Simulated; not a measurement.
# Simulated STM of Pd(100)-c(2x2)-P, top site, part 2 of 3

Aim: Tersoff-Hamann images and vacuum spectra of Pd(100)-c(2x2)-P, top site.

Plane-wave DFT, PBE, built-in PAW (the session's first sound run).

So far. Step 2 (Relaxation): The work function of the upper face is 5.19 eV.

## Step 3: Images and spectra

This step: plane-wave DFT, PBE, built-in PAW; Tersoff-Hamann images.

In the Tersoff-Hamann model the current follows the density of the states between the Fermi level and the bias, at the tip's place. That density is a faint tail, so the mesh is dense, empty bands are added and converged tightly, and narrow windows give the spectrum.

File input.yaml:

```yaml
crystal:
  lattice:
    - [3.89, 0.0, 0.0]
    - [0.0, 3.89, 0.0]
    - [0.0, 0.0, 25.3437176007]
  atoms:
    - { symbol: Pd, position: [0.0, 0.5, 0.3353888381] }
    - { symbol: Pd, position: [0.5, 0.0, 0.3353888381] }
    - { symbol: Pd, position: [0.0, 0.0, 0.4121336958] }
    - { symbol: Pd, position: [0.5, 0.5, 0.4121336958] }
    - { symbol: Pd, position: [0.0, 0.5, 0.4916361552] }
    - { symbol: Pd, position: [0.5, 0.0, 0.4916361552] }
    - { symbol: Pd, position: [0.0, 0.0, 0.5642947782] }
    - { symbol: Pd, position: [0.5, 0.5, 0.6124924033] }
    - { symbol: P, position: [0.0, 0.0, 0.6481572827] }
kpoints:
  mp_grid: { grid: [16, 16, 1] }
hamiltonian:
  xc: pbe
scf:
  occupations: { method: fermi_dirac, width: 0.05 }
  convergence: { dr2_threshold: 1.0e-09 }
  n_extra_bands: 20
efield:
  axis: 3
  dipole_correction: true
  ramp_position: 0.97
  ramp_width: 0.06
output:
  band_densities:
    - { e_range: [-0.3, 0] }
    - { e_range: [-1.0, 0] }
    - { e_range: [-2.0, 0] }
    - { e_range: [0, 0.3] }
    - { e_range: [0, 1.0] }
    - { e_range: [0, 2.0] }
    - { e_range: [-2.0, -1.8] }
    - { e_range: [-1.8, -1.6] }
    - { e_range: [-1.6, -1.4] }
    - { e_range: [-1.4, -1.2] }
    - { e_range: [-1.2, -1.0] }
    - { e_range: [-1.0, -0.8] }
    - { e_range: [-0.8, -0.6] }
    - { e_range: [-0.6, -0.4] }
    - { e_range: [-0.4, -0.2] }
    - { e_range: [-0.2, 0.0] }
    - { e_range: [0.0, 0.2] }
    - { e_range: [0.2, 0.4] }
    - { e_range: [0.4, 0.6] }
    - { e_range: [0.6, 0.8] }
    - { e_range: [0.8, 1.0] }
    - { e_range: [1.0, 1.2] }
    - { e_range: [1.2, 1.4] }
    - { e_range: [1.4, 1.6] }
    - { e_range: [1.6, 1.8] }
    - { e_range: [1.8, 2.0] }
  band_residual_tolerance: 0.0001
  dos: { projected: true, e_range: [-5, 4] }
  write_potential: true
  write_density: true
  volumetric_format: npy
```

Command:

```
dft run input.yaml --threads 4 --pin off --max-ram 6144MiB --backend cpu --events-out ev --progress --plain --runs-dir out
```

Numbers of over 12 decimals in the logs are rounded to 6 here.

What it wrote:

```text
[...]
Crystal: 9 atoms, lattice volume = 383.504 Å³
Basis set: ecut = 420 eV, 7573 PW (Γ)
Bands: 95, of which v1, the nominal top of the filled ones, is band 75 counted from 1 (74 counted from 0)
Symmetry: 8 space group operations
[...]
k-points: 45 of 256
[...]
SCF iter   1: F=—  HF=-56535.676283 eV  |F-HF|=—  |Δ(HF+E_count)|=         —  Δρ=6.94e-3  dr2=1.57e0  ethr=1.77e-3  p=-0.029 e·Å  D=-1.35e-2 V/Å  ΔV_dip=0.34 eV  dr2_dipole=4.14e-1  V_vac-E_F(+/−)=5.29/4.95 eV  ⟨swp⟩=8.9  Hψ=21140  notcnv=0  defer=288
[...]
SCF iter  13: F=-56535.645169 eV  HF=-56535.645169 eV  |F-HF|=6.33e-10  |Δ(HF+E_count)|=   3.73e-9  Δρ=2.87e-7  dr2=7.47e-10  ethr=1.00e-12  p=-0.006 e·Å  D=-2.92e-3 V/Å  ΔV_dip=0.07 eV  dr2_dipole=3.12e-11  V_vac-E_F(+/−)=5.19/5.12 eV  ⟨swp⟩=19.3  Hψ=20585  notcnv=0
SCF 1 converged in 13 iterations: F = -56535.645169 eV  dr2 = 7.47e-10
[...]
WARN: The output density's exchange-correlation potential varies sharply where the density is thin. Do not read a vacuum level from v_tot or v_xc, or from such a field of the output density. On a cell that repeats whose density bears no net charge and no dipole along the vacuum's axis use v_es (v_loc + v_h of the components); under efield.dipole_correction with no amplitude use v_es + v_field, which holds any externa [...]
SCF converged after 13 iterations
Free energy (F): -56535.645169 eV
[...]
Internal energy: -56535.506885 eV  (E = F + TS)
E sigma→0 (E₀):  -56535.576027 eV
Entropy (-TS):   -0.138284 eV (-15.365 meV/atom)
Fermi energy:    3.134936 eV
Dipole field:    D = -0.002917 V/Å  (p = -0.006182 e·Å, saw-weighted, corrected)
Work function:   Φ+ = 5.1901 eV   Φ− = 5.1162 eV
[...]
--- Band table (eV; the first three rows and the last of 45) ---
  k-point 0: bands = [... 71 lower, 3.1123, 3.1209, 3.5286, 3.5445, 3.7856, 4.0658, 4.0658, 4.1006, ... 16 higher]
  k-point 1: bands = [... 71 lower, 3.1003, 3.1105, 3.4342, 3.4858, 3.7113, 3.9327, 4.1275, 4.1642, ... 16 higher]
  k-point 2: bands = [... 71 lower, 3.0863, 3.1052, 3.1716, 3.3401, 3.5470, 3.6204, 4.2587, 4.3281, ... 16 higher]
  k-point 44: bands = [... 71 lower, 2.9906, 3.0344, 3.2666, 3.2666, 4.1495, 4.4496, 4.9910, 5.2948, ... 16 higher]
--- Band densities, each state counted as filled ---
  window                                       electrons  max residual (eV)  cut levels
  e_range: [-0.3, 0]                            5.859375             4.0e-6           0
  e_range: [-1, 0]                             17.062500             4.0e-6           0
  e_range: [-2, 0]                             37.789062             4.0e-6           0
  e_range: [0, 0.3]                             2.796875             3.3e-5           0
  e_range: [0, 1]                               5.515625             4.4e-5           0
  e_range: [0, 2]                               8.976562             4.4e-5           0
  e_range: [-2, -1.8]                           3.640625             2.9e-6           0
  e_range: [-1.8, -1.6]                         3.828125             3.0e-6           0
  e_range: [-1.6, -1.4]                         3.828125             3.0e-6           0
  e_range: [-1.4, -1.2]                         4.460938             2.9e-6           0
  e_range: [-1.2, -1]                           4.968750             3.0e-6           0
  e_range: [-1, -0.8]                           3.609375             2.7e-6           0
  e_range: [-0.8, -0.6]                         3.859375             2.8e-6           0
  e_range: [-0.6, -0.4]                         2.750000             2.9e-6           0
  e_range: [-0.4, -0.2]                         2.937500             2.6e-6           0
  e_range: [-0.2, 0]                            3.906250             4.0e-6           0
  e_range: [0, 0.2]                             2.328125             3.3e-5           0
  e_range: [0.2, 0.4]                           1.070312             2.1e-5           0
  e_range: [0.4, 0.6]                           0.851562             4.3e-5           0
  e_range: [0.6, 0.8]                           0.507812             4.4e-5           0
  e_range: [0.8, 1]                             0.757812             3.9e-5           0
  e_range: [1, 1.2]                             0.695312             4.1e-5           0
  e_range: [1.2, 1.4]                           0.929688             2.7e-5           0
  e_range: [1.4, 1.6]                           0.687500             3.5e-5           0
  e_range: [1.6, 1.8]                           0.656250             4.2e-5           0
  e_range: [1.8, 2]                             0.492188             3.1e-5           0
```

Wall time 77 s (4 threads of Arm Neoverse V1, shared host); peak memory 2.1 GiB.

Reading the cycles: dr2 is the Hartree energy of the density residual (eV), the measure of convergence; HF is the Harris–Foulkes estimate of the energy, which meets the free energy F at convergence.

This step gave:

* energy at zero smearing: -56535.5760 eV
* work function, upper face: 5.190 eV
* work function, lower face: 5.116 eV
* dipole along the normal: -0.006182 e·Å
* decay constant at -0.3 V: 1.329 Å⁻¹
* decay constant at -1 V: 1.348 Å⁻¹
* decay constant at -2 V: 1.386 Å⁻¹
* decay constant at +0.3 V: 1.267 Å⁻¹
* decay constant at +1 V: 1.239 Å⁻¹
* decay constant at +2 V: 1.153 Å⁻¹
* step between the vacuum levels: 0.07393 eV

Tip height over the top atom over a1 and a2. Constant current at the density 3.314e-05 e/Å^3, sample bias +1 V.

Ten even steps from '0' (3.36 Å) to '9' (3.65 Å):
```
999988776544333344567788999
999988766543333334566788999
999887765543333334556778899
888887665443222234456678888
888776655433222233455667788
777766554332222223345566777
776665543322111122334556667
666555433221111112233455566
555544332211100111223344555
444443322110000001122334444
443333221100000000112233334
333322211100000000111222333
333322211000000000011222333
333322211000000000011222333
333322211100000000111222333
443333221100000000112233334
444443322110000001122334444
555544332211100111223344555
666555433221111112233455566
776665543322111122334556667
777766554332222223345566777
888776655433222233455667788
888887665443222234456678888
999887765543333334556778899
999988766543333334566788999
999988776544333344567788999
999988776544333344567788999
```
Columns: a1 from 0 to 0.963; rows upwards: a2 from 0 to 0.963.

Tip height over the top atom over a1 and a2. Constant current at the density 8.953e-06 e/Å^3, sample bias -0.3 V.

Ten even steps from '_' (3.26 Å) to '@' (3.72 Å):
```
@@@@@@@@%%%%####**++====--------====++**####%%%%@@@@@@
@@@@@@@@%%%%##****++==------------==++****##%%%%@@@@@@
@@@@@@%%%%%%##**++++==----::::----==++++**##%%%%%%@@@@
@@%%%%%%%%####**++====--::::::::--====++**####%%%%%%%%
%%%%%%%%####**++++==----::::::::----==++++**####%%%%%%
##########**++++==----::::....::::----==++++**########
####******++++====--::::........::::--====++++******##
******++++++====--::::............::::--====++++++****
++++++++====----::::......____......::::----====++++++
==========----::::....____________....::::----========
====--------::::....________________....::::--------==
--------::::::......________________......::::::------
------::::::......____________________......::::::----
------::::::......____________________......::::::----
--------::::::......________________......::::::------
====--------::::....________________....::::--------==
==========----::::....____________....::::----========
++++++++====----::::......____......::::----====++++++
******++++++====--::::............::::--====++++++****
####******++++====--::::........::::--====++++******##
##########**++++==----::::....::::----==++++**########
%%%%%%%%####**++++==----::::::::----==++++**####%%%%%%
@@%%%%%%%%####**++====--::::::::--====++**####%%%%%%%%
@@@@@@%%%%%%##**++++==----::::----==++++**##%%%%%%@@@@
@@@@@@@@%%%%##****++==------------==++****##%%%%@@@@@@
@@@@@@@@%%%%####**++====--------====++**####%%%%@@@@@@
@@@@@@@@@@%%####**++====--------====++**####%%@@@@@@@@
```
Columns: a1 from 0 to 0.963; rows upwards: a2 from 0 to 0.963.

Tip height over the top atom over a1 and a2. Constant current at the density 1.792e-05 e/Å^3, sample bias -1 V.

Ten even steps from '0' (3.28 Å) to '9' (3.72 Å):
```
999988776543322334567788999
999988766543322334566788999
999887765443222234456778899
988887665433222233456678888
888777654432222223445677788
777766554332211223345566777
776665543322111122334556667
666554433221111112233445566
555444332211000011223344455
444433322110000001122333444
333332221100000000112223333
333222211000000000011222233
322222111000000000011122222
322222111000000000011122222
333222211000000000011222233
333332221100000000112223333
444433322110000001122333444
555444332211000011223344455
666554433221111112233445566
776665543322111122334556667
777766554332211223345566777
888777654432222223445677788
988887665433222233456678888
999887765443222234456778899
999988766543322334566788999
999988776543322334567788999
999998776543333334567789999
```
Columns: a1 from 0 to 0.963; rows upwards: a2 from 0 to 0.963.

Tip height over the top atom over a1 and a2. Constant current at the density 2.854e-05 e/Å^3, sample bias -2 V.

Values in Å, 12 rows by 16 columns, each cell a mean:
```
3.68 3.67 3.65 3.61 3.56 3.51 3.46 3.42 3.41 3.43 3.48 3.53 3.58 3.63 3.66 3.67
3.65 3.64 3.62 3.58 3.54 3.49 3.44 3.41 3.40 3.42 3.46 3.51 3.56 3.60 3.63 3.64
3.60 3.59 3.57 3.54 3.50 3.46 3.42 3.40 3.39 3.41 3.44 3.48 3.51 3.55 3.58 3.59
3.53 3.52 3.50 3.48 3.45 3.43 3.40 3.38 3.38 3.39 3.41 3.44 3.46 3.49 3.51 3.52
3.45 3.45 3.44 3.43 3.41 3.39 3.38 3.37 3.37 3.38 3.39 3.40 3.42 3.43 3.45 3.45
3.42 3.41 3.41 3.40 3.39 3.38 3.37 3.37 3.37 3.37 3.38 3.38 3.39 3.40 3.41 3.41
3.43 3.42 3.42 3.41 3.39 3.38 3.38 3.37 3.37 3.37 3.38 3.39 3.40 3.41 3.42 3.43
3.48 3.48 3.47 3.45 3.43 3.41 3.39 3.38 3.37 3.38 3.40 3.41 3.44 3.46 3.47 3.48
3.56 3.55 3.53 3.51 3.47 3.44 3.41 3.39 3.39 3.40 3.42 3.45 3.49 3.52 3.54 3.56
3.62 3.61 3.59 3.56 3.52 3.47 3.43 3.40 3.40 3.41 3.45 3.49 3.53 3.57 3.60 3.62
3.67 3.65 3.63 3.60 3.55 3.50 3.45 3.42 3.41 3.43 3.47 3.52 3.57 3.61 3.64 3.66
3.69 3.67 3.65 3.61 3.57 3.51 3.46 3.42 3.41 3.43 3.48 3.53 3.59 3.63 3.66 3.68
```
Columns: a1 from 0 to 0.963; rows upwards: a2 from 0 to 0.963.

Density over a1 and a2. Constant height 3.5 Å over the top atom, sample bias -1 V.

Ten even steps from '_' (1.04 × 1e-5 e/Å³) to '@' (3.41 × 1e-5 e/Å³):
```
@@@@@@%%%%##**++==--::::........::::--==++**##%%%%@@@@
@@@@@@%%##**++++==--::::........::::--==++++**##%%@@@@
%%%%%%####**++==----::............::----==++**####%%%%
%%%%####**++++==--::::............::::--==++++**####%%
####****++++==----::................::----==++++****##
****++++++==----::::......____......::::----==++++++**
++++++====----::::......________......::::----====++++
======------::::......____________......::::------====
--------::::::......________________......::::::------
::::::::::........____________________........::::::::
::::::..........________________________..........::::
..............____________________________............
............________________________________..........
............________________________________..........
..............____________________________............
::::::..........________________________..........::::
::::::::::........____________________........::::::::
--------::::::......________________......::::::------
======------::::......____________......::::------====
++++++====----::::......________......::::----====++++
****++++++==----::::......____......::::----==++++++**
####****++++==----::................::----==++++****##
%%%%####**++++==--::::............::::--==++++**####%%
%%%%%%####**++==----::............::----==++**####%%%%
@@@@@@%%##**++++==--::::........::::--==++++**##%%@@@@
@@@@@@%%%%##**++==--::::........::::--==++**##%%%%@@@@
@@@@@@%%%%##**++==--::::........::::--==++**##%%%%@@@@
```
Columns: a1 from 0 to 0.963; rows upwards: a2 from 0 to 0.963.

Local density of states 4 A over the top atom against energy, zero at the Fermi level; values in e/(Å³ eV):

| energy (eV) | mean over the cell | over P (atom 9) |
| --- | --- | --- |
| -1.90 | 1.8e-6 | 2.7e-6 |
| -1.70 | 3.0e-6 | 4.7e-6 |
| -1.50 | 2.0e-6 | 3.2e-6 |
| -1.30 | 2.9e-6 | 2.9e-6 |
| -1.10 | 2.7e-6 | 3.4e-6 |
| -0.90 | 2.4e-6 | 4.7e-6 |
| -0.70 | 5.1e-6 | 8.4e-6 |
| -0.50 | 2.5e-6 | 4.3e-6 |
| -0.30 | 4.9e-6 | 7.0e-6 |
| -0.10 | 8.3e-6 | 1.5e-5 |
| 0.10 | 1.2e-5 | 1.7e-5 |
| 0.30 | 1.3e-5 | 1.7e-5 |
| 0.50 | 9.6e-6 | 1.4e-5 |
| 0.70 | 3.5e-6 | 5.7e-6 |
| 0.90 | 9.9e-6 | 1.1e-5 |
| 1.10 | 2.5e-5 | 3.5e-5 |
| 1.30 | 2.7e-5 | 4.7e-5 |
| 1.50 | 2.8e-5 | 4.2e-5 |
| 1.70 | 1.5e-5 | 2.2e-5 |
| 1.90 | 1.3e-5 | 2.2e-5 |

States from 0 to 2 eV. Planar mean of the window's density against height over the top atom:

| height over the top atom (Å) | planar mean of the window's density (e/Å³) |
| --- | --- |
| 1.50 | 0.0100 |
| 1.75 | 0.00565 |
| 2.00 | 0.00317 |
| 2.25 | 0.00178 |
| 2.50 | 0.00100 |
| 2.75 | 5.6e-4 |
| 3.00 | 3.2e-4 |
| 3.25 | 1.8e-4 |
| 3.50 | 9.9e-5 |
| 3.75 | 5.6e-5 |
| 4.00 | 3.1e-5 |
| 4.25 | 1.8e-5 |
| 4.50 | 9.9e-6 |
| 4.75 | 5.6e-6 |
| 5.00 | 3.2e-6 |
| 5.25 | 1.8e-6 |
| 5.50 | 1.0e-6 |
| 5.75 | 5.9e-7 |
| 6.00 | 3.4e-7 |
| 6.25 | 2.0e-7 |
| 6.50 | 1.1e-7 |
| 6.75 | 6.8e-8 |
| 7.00 | 4.2e-8 |

Projected DOS per atom over height of the atomic layer and energy from the Fermi level. Layers: Pd2 Pd2 Pd2 Pd Pd P from below.

Ten even steps from '_' (0.01 states/eV) to '@' (6.50 states/eV), each cell a mean:
```
____________
____________
____________
____________
____________
__________..
__________..
__________..
__________..
::::::..__..
::--::______
==--::..::..
--::--::@@..
==::::::##__
--::::::++__
------::::..
::::----::..
::::::--....
::::::--____
::==::==__..
..----==__..
__....::____
```
Columns: height of the atomic layer (Å) from 8.5 to 16.4 (not evenly spaced); rows upwards: energy from the Fermi level (eV) from -4.97 to 3.92.

Band density in the ca plane at fractional y = 0.000, with atoms of Pd and P within 0.2 Å of it.

Ten steps, logarithmic in the rise over the least value, from '0' (0.00 Å⁻³) to '9' (0.54 Å⁻³), each cell a mean:
```
00002699963000025776222234321000000000000000
22211477752111114664222333210000000000000000
45542133322344421232112222100000000000000000
78885101014777741011111111000000000000000000
79996200025899852000000100000000000000000000
79986200025899852000001110000000000000000000
67764112113566531121111111100000000000000000
33321355531222212443212233210000000000000000
11102689862000125775222234320000000000000000
00002699963000025776122134421000000000000000
```
Columns run along c (16.0 Å, from fractional 0.31 to 0.95 of the cell), rows up along a (3.9 Å). Atoms in or near the plane, at fractional coordinates: Pd at (0.34, 0.50), Pd at (0.41, 0.00), Pd at (0.49, 0.50), Pd at (0.56, 0.00), P at (0.65, 0.00).

Band density in the ca plane at fractional y = 0.000, with atoms of Pd and P within 0.2 Å of it.

Ten steps, logarithmic in the rise over the least value, from '0' (0.0 Å⁻³) to '9' (1.7 Å⁻³), each cell a mean:
```
11013689863100025775212134310000000000000000
22211467742122114564212233210000000000000000
46652134322355421232111221100000000000000000
78985201113688641110001110000000000000000000
89997300025899852000000000000000000000000000
89996200014788741000000000000000000000000000
67864112213577531111111111000000000000000000
34431256532233212443112222110000000000000000
11112589863111125775222233210000000000000000
10013799974100024775111024320000000000000000
```
Columns run along c (16.0 Å, from fractional 0.31 to 0.95 of the cell), rows up along a (3.9 Å). Atoms in or near the plane, at fractional coordinates: Pd at (0.34, 0.50), Pd at (0.41, 0.00), Pd at (0.49, 0.50), Pd at (0.56, 0.00), P at (0.65, 0.00).

Band density in the ca plane at fractional y = 0.000, with atoms of Pd and P within 0.2 Å of it.

Ten steps, logarithmic in the rise over the least value, from '0' (0.0 Å⁻³) to '9' (3.1 Å⁻³), each cell a mean:
```
11113689863111125886322234310000000000000000
23222467642222224664222333210000000000000000
46653234322455422332112222100000000000000000
78985211124688642111111111000000000000000000
89997310125899852100001100000000000000000000
89996310125798752100011110000000000000000000
67764222223577532221111111100000000000000000
34432356532244323553212232110000000000000000
22112578753111125775222233210000000000000000
11113799974100125785222024310000000000000000
```
Columns run along c (16.0 Å, from fractional 0.31 to 0.95 of the cell), rows up along a (3.9 Å). Atoms in or near the plane, at fractional coordinates: Pd at (0.34, 0.50), Pd at (0.41, 0.00), Pd at (0.49, 0.50), Pd at (0.56, 0.00), P at (0.65, 0.00).

By hand: a state at energy E under a flat barrier decays with κ = 0.512 √(barrier in eV) Å⁻¹. For the window at +0.3 V the mean barrier is 5.19 − (+0.15) = 5.04 eV, so κ = 1.15 Å⁻¹ for states at the zone centre; the fit gives 1.27 Å⁻¹. It is larger, as for states with momentum along the surface, which decay faster.

Over the biases and setpoints the corrugation runs from 0.27 to 0.48 Å.

(Continued in part 3 of 3.)

[Logs are printed without paths, hosts, clocks, repeated set-up lines and the standing remarks that a program may print on its own settings, such as how far it seeks lower states.]

[Hosts, paths, dates, database ids (printed as entryN), source tags and the programs' standing remarks are cut or masked in the printed files.]
